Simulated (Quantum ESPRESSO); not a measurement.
# Core-hole calculation of the Te L₃ edge in LaTeCl (P4/nmm), part 2 of 4

What does one-electron theory with a core hole give for the Te L₃ edge of LaTeCl (P4/nmm)?

Quantum ESPRESSO 7.5; X-ray absorption near-edge structure, plane-wave PAW LDA, one-electron final states by a Lanczos continued fraction.

So far. Step 2 (The field without a hole): The mesh shows a gap of 0.58 eV, so the hole is first treated in a charged cell, without the excited electron. Step 3 (Spectrum without a core hole, Te atom 3): Main maxima below 30 eV (height): 3.2 eV (1.97). At an L edge the dipole rule selects empty d and s states; the absorber's d shell is nominally full, so the onset shows only d character mixed into the empty bands.

**5. The atom with a core hole**

Level of this step: all-electron atom with a core hole and its PAW potential, LDA, scalar-relativistic (Quantum ESPRESSO).

The final state has one core electron fewer, so a PAW data set is made for an atom with that hole.

The input, Te.lda-n-kjpaw-2pch.ld1.in:

```
&input
   title='Te', zed=52., rel=1, iswitch=3, dft='PZ',
   config='1s2 2s2 2p5 3s2 3p6 3d10 4s2 4p6 5s2 5p5 4d10 5d-1'
/
&inputp
   file_pseudopw='Te.lda-n-kjpaw-2pch.UPF', author='',
   lpaw=.true.,
   pseudotype=3,
   lloc=-1,
   rcloc=2.1,
   which_augfun='PSQ',
   rmatch_augfun_nc=.true.,
   nlcc=.true.,
   new_core_ps=.true.,
   rcore=1.8,
   tm=.true.,
   zval=7,
   lgipaw_reconstruction=.true., use_paw_as_gipaw=.true.
/
6
5S  1  0  2.00  0.00  1.70  2.10  0.0
5S  1  0  0.00  6.30  1.70  2.10  0.0
5P  2  1  5.00  0.00  1.60  2.30  0.0
5P  2  1  0.00  6.30  1.60  2.30  0.0
5D  3  2  0.00  0.50  1.60  2.40  0.0
5D  3  2  0.00  4.30  1.60  2.40  0.0
```

Run with:

```
> ld1.x < Te.lda-n-kjpaw-2pch.ld1.in > Te.lda-n-kjpaw-2pch.ld1.out
```

Log:

```text
     [... banner and references ...]
PAW data will be used for GIPAW calculation
     --------------------------- All-electron run ----------------------------

     Te
     scalar relativistic calculation

     atomic number is 52.00
     dft =PZ   lsd =0 sic =0 latt =0  beta=0.20 tr2=1.0E-14
     Exchange-correlation= PZ
                           (   1   1   0   0   0   0   0)
     mesh =1245 r(mesh) =  99.36066 a.u. xmin = -7.00 dx = 0.01250
     1 Ry =  13.60569312 eV, c = 137.03599908

     n l     nl                  e(Ry)          e(Ha)          e(eV)
     1 0     1S 1( 2.00)     -2337.5043     -1168.7522    -31803.3665
     2 0     2S 1( 2.00)      -365.3200      -182.6600     -4970.4312
     2 1     2P 1( 5.00)      -330.1252      -165.0626     -4491.5827
[...]
3 2     3D 1(10.00)       -44.7649       -22.3824      -609.0573
[...]
4 2     4D 1(10.00)        -3.7604        -1.8802       -51.1635

     final scf error:  6.5E-16 reached in  35 iterations

     Etot =  -13253.526637 Ry,   -6626.763319 Ha, -180323.416225 eV

     Ekin =   13889.320745 Ry,    6944.660372 Ha,  188973.835743 eV
     Encl =  -32024.170136 Ry,  -16012.085068 Ha, -435711.031393 eV
     Eh   =    5209.967503 Ry,    2604.983752 Ha,   70885.219029 eV
     Exc  =    -328.644749 Ry,    -164.322375 Ha,   -4471.439604 eV

     normalization and overlap integrals

     s(1S/1S) =  1.000000  <r> =   0.0278  <r2> =    0.0010  r(max) =   0.0178
     s(1S/2S) = -0.014490
     s(1S/3S) = -0.006146
     s(1S/4S) = -0.002827
[...]
s(2S/2S) =  1.000000  <r> =   0.1192  <r2> =    0.0168  r(max) =   0.1014
[...]
s(2P/2P) =  1.000000  <r> =   0.1040  <r2> =    0.0132  r(max) =   0.0810
[...]
Ekin =   13889.320745 Ry,    6944.660372 Ha,  188973.835743 eV
     Encl =  -32024.170136 Ry,  -16012.085068 Ha, -435711.031393 eV
     Eh   =    5209.967503 Ry,    2604.983752 Ha,   70885.219029 eV
     Exc  =    -328.644749 Ry,    -164.322375 Ha,   -4471.439604 eV

     normalization and overlap integrals

[...]
s(3S/5S) = -0.000407
[...]
s(3P/5P) = -0.000288
     s(3D/3D) =  1.000000  <r> =   0.2890  <r2> =    0.0988  r(max) =   0.2314
     s(3D/4D) = -0.000672
     s(4S/4S) =  1.000000  <r> =   0.7479  <r2> =    0.6323  r(max) =   0.6864
     s(4S/5S) = -0.000261
     s(4P/4P) =  1.000000  <r> =   0.7976  <r2> =    0.7254  r(max) =   0.7216
     s(4P/5P) = -0.000184
     s(5S/5S) =  1.000000  <r> =   1.9782  <r2> =    4.4417  r(max) =   1.7096
     s(5P/5P) =  1.000000  <r> =   2.4799  <r2> =    7.1175  r(max) =   2.0365
     s(4D/4D) =  1.000000  <r> =   0.9199  <r2> =    0.9915  r(max) =   0.7778

     ------------------------ End of All-electron run ------------------------

     ---------------------- Testing the pseudopotential ----------------------

     Te
     scalar relativistic calculation

     atomic number is 52.00   valence charge is  7.00
     dft = SLA  PZ   NOGX NOGC   lsd =0 sic =0 latt =0  beta=0.20 tr2=1.0E-14
     mesh =1245 r(mesh) =  99.36066 xmin = -7.00 dx = 0.01250

     n l     nl             e AE (Ry)        e PS (Ry)    De AE-PS (Ry)
     1 0     5S   1( 2.00)       -1.27353       -1.27353        0.00000
     2 1     5P   1( 5.00)       -0.53188       -0.53189        0.00000

     eps = 2.3E-15  iter =  3

     Etot =  -13253.526637 Ry,   -6626.763319 Ha, -180323.416225 eV
     Etotps =  -345.293480 Ry,    -172.646740 Ha,   -4697.957127 eV

     Ekin =      45.442061 Ry,      22.721031 Ha,     618.270739 eV
     Encl =     -81.074182 Ry,     -40.537091 Ha,   -1103.070436 eV
     Ehrt =      18.983386 Ry,       9.491693 Ha,     258.282130 eV
     Ecxc =    -328.644746 Ry,    -164.322373 Ha,   -4471.439559 eV
     (Ecc =      -9.622402 Ry,      -4.811201 Ha,    -130.919448 eV)

     ---------------------- End of pseudopotential test ----------------------
```

The job ended after 0.86 s (1 MPI rank of AMD EPYC 9R45, shared host; peak memory 0.13 GiB).

**6. Supercell with FCH, Te atom 3**

The holes are 6.4 Å apart. The excited electron is left out and a uniform background balances the charge.

The input, scf.in:

```
&control
   calculation='scf', prefix='x', pseudo_dir='../pp', outdir='tmp', tprnfor=.true.
/
&system
   ibrav=0, nat=12, ntyp=4, nbnd=52
   ecutwfc=75, ecutrho=560
   occupations='fixed'
   tot_charge=1
/
&electrons
   conv_thr=1.2e-07, electron_maxstep=120
   mixing_beta=0.5
/
ATOMIC_SPECIES
La 1.0 La.lda-spfn-kjpaw.UPF
Te0 1.0 Te.lda-n-kjpaw-2pch.UPF
Te 1.0 Te.lda-n-kjpaw.UPF
Cl 1.0 Cl.lda-nl-kjpaw.UPF
CELL_PARAMETERS angstrom
  -4.55521034 4.55521034 0.00000000
  -4.55521034 -4.55521034 0.00000000
  4.55521034 0.00000000 8.32011452
ATOMIC_POSITIONS crystal
La   0.87044917 0.87044917 0.24089834
La   0.37044917 0.37044917 0.24089834
La   0.62955083 0.12955083 0.75910166
La   0.12955083 0.62955083 0.75910166
Te0  0.06903471 0.06903471 0.63806942
Te   0.56903471 0.56903471 0.63806942
Te   0.43096529 0.93096529 0.36193058
Te   0.93096529 0.43096529 0.36193058
Cl   0.00000000 0.50000000 0.00000000
Cl   0.50000000 0.00000000 0.00000000
Cl   0.00000000 0.00000000 0.00000000
Cl   0.50000000 0.50000000 0.00000000
K_POINTS automatic
3 3 3 0 0 0
```

Run with:

```
> OMP_NUM_THREADS=1 mpirun --oversubscribe --bind-to none -np 4 pw.x -nk 4 -in scf.in > scf.out
```

Log:

```text
     [... banner and references ...]
[banner, memory and clock lines left out]
using ibrav=0 with symmetry is DISCOURAGED, use correct ibrav instead

     G-vector sticks info

     bravais-lattice index     =            0
     lattice parameter (alat)  =      12.1737  a.u.
     unit-cell volume          =    2330.0904 (a.u.)^3
     number of atoms/cell      =           12
     number of atomic types    =            4
     number of electrons       =        96.00
     number of Kohn-Sham states=           52
     kinetic-energy cutoff     =      75.0000  Ry
     charge density cutoff     =     560.0000  Ry
     scf convergence threshold =      1.2E-07
     mixing beta               =       0.5000
     number of iterations used =            8  plain     mixing
     Exchange-correlation= SLA  PZ   NOGX NOGC
                           (   1   1   0   0   0   0   0)

     celldm(1)=  12.173692  celldm(2)=   0.000000  celldm(3)=   0.000000
     celldm(4)=   0.000000  celldm(5)=   0.000000  celldm(6)=   0.000000

     crystal axes: (cart. coord. in units of alat)
               a(1) = (  -0.707107   0.707107   0.000000 )
               a(2) = (  -0.707107  -0.707107   0.000000 )
               a(3) = (   0.707107   0.000000   1.291534 )

     reciprocal axes: (cart. coord. in units 2 pi/alat)
               b(1) = ( -0.707107  0.707107  0.387137 )
               b(2) = ( -0.707107 -0.707107  0.387137 )
               b(3) = (  0.000000  0.000000  0.774273 )

     PseudoPot. #1 for La:     Pseudo is Projector augmented-wave + core cor, Zval = 11.0

     PseudoPot. #2 for Te:     Pseudo is Projector augmented-wave + core cor, Zval =  7.0

[...]
estimated scf accuracy    <       0.00000018 Ry

     iteration # 10     ecut=    75.00 Ry     beta= 0.50
     Davidson diagonalization with overlap
     ethr =  1.89E-10,  avg # of iterations = 12.3

     End of self-consistent calculation

          k = 0.0000 0.0000 0.0000 ( 25607 PWs)   bands (ev):

   -24.8702 -24.8560 -24.7366 -24.4416  -9.1064  -8.8983  -8.8983  -8.5088
    -8.5088  -8.4581  -8.4312  -8.4194  -8.4194  -8.1694  -8.1241  -8.1241
    -7.0826  -6.8702  -6.8431  -6.8431  -4.9528  -2.0074  -1.6544  -1.6138
     2.5134   2.6337   3.1475   3.1475   3.3075   3.8411   3.9416   3.9416
     4.3011   4.3011   4.7517   5.4600   5.4600   5.8604   5.8712   6.0757
     6.0757   6.3573   6.9841   6.9841   6.9936   7.9224   7.9224   7.9576
     8.5732   9.6502   9.7426   9.7428

     [... bands of 5 further k-points ...]

     highest occupied, lowest unoccupied level (ev):     7.9576    8.5732

!    total energy              =   -3489.58608209 Ry
     total all-electron energy =   -125568.219522 Ry
     estimated scf accuracy    <       0.00000003 Ry

     The total energy is the sum of the following terms:
     one-electron contribution =     -26.61181835 Ry
     hartree contribution      =      64.49447242 Ry
     xc contribution           =    -379.75038091 Ry
     ewald contribution        =    -389.84927121 Ry
     one-center paw contrib.   =   -2757.86908404 Ry

     convergence has been achieved in  10 iterations

     Forces acting on atoms (cartesian axes, Ry/au):

     atom    1 type  1   force =    -0.00000000    0.00000000   -0.02666326
     atom    2 type  1   force =    -0.00000000    0.00000000   -0.00649388
     atom    3 type  1   force =     0.00000000    0.00000000    0.02409749
[...]
atom   11 type  4   force =    -0.00214538    0.00000000   -0.00703632
     atom   12 type  4   force =     0.00214538   -0.00000000   -0.00703632

     Total force =     0.046665     Total SCF correction =     0.000222

     XML data file, charge density, pseudopotentials, collected wavefunctions
```

Run time: 95 s. Hardware: 4 MPI ranks; peak memory 1.6 GiB; 6.3 min of CPU time.

Energy with the hole: -1708442.661 eV, cores included.

(Continued in part 3 of 4.)

[Banner, clock and machine lines of the logs are left out without a mark of their own.]

[Logs are printed without paths, hosts, clocks, repeated set-up lines and the standing remarks that a program may print on its own settings, such as how far it seeks lower states.]

[Hosts, paths, dates, database ids (printed as entryN), source tags and the programs' standing remarks are cut or masked in the printed files.]

[Lists of maxima count a maximum above −3 eV only where it reaches 4 % of the highest in the window and stands out from its surroundings by 2 % of it (1.5 % where it reaches 55 %); shoulders and weaker maxima are passed over, and of the rest the first, up to two pre-edge ones and the few strongest are named.]
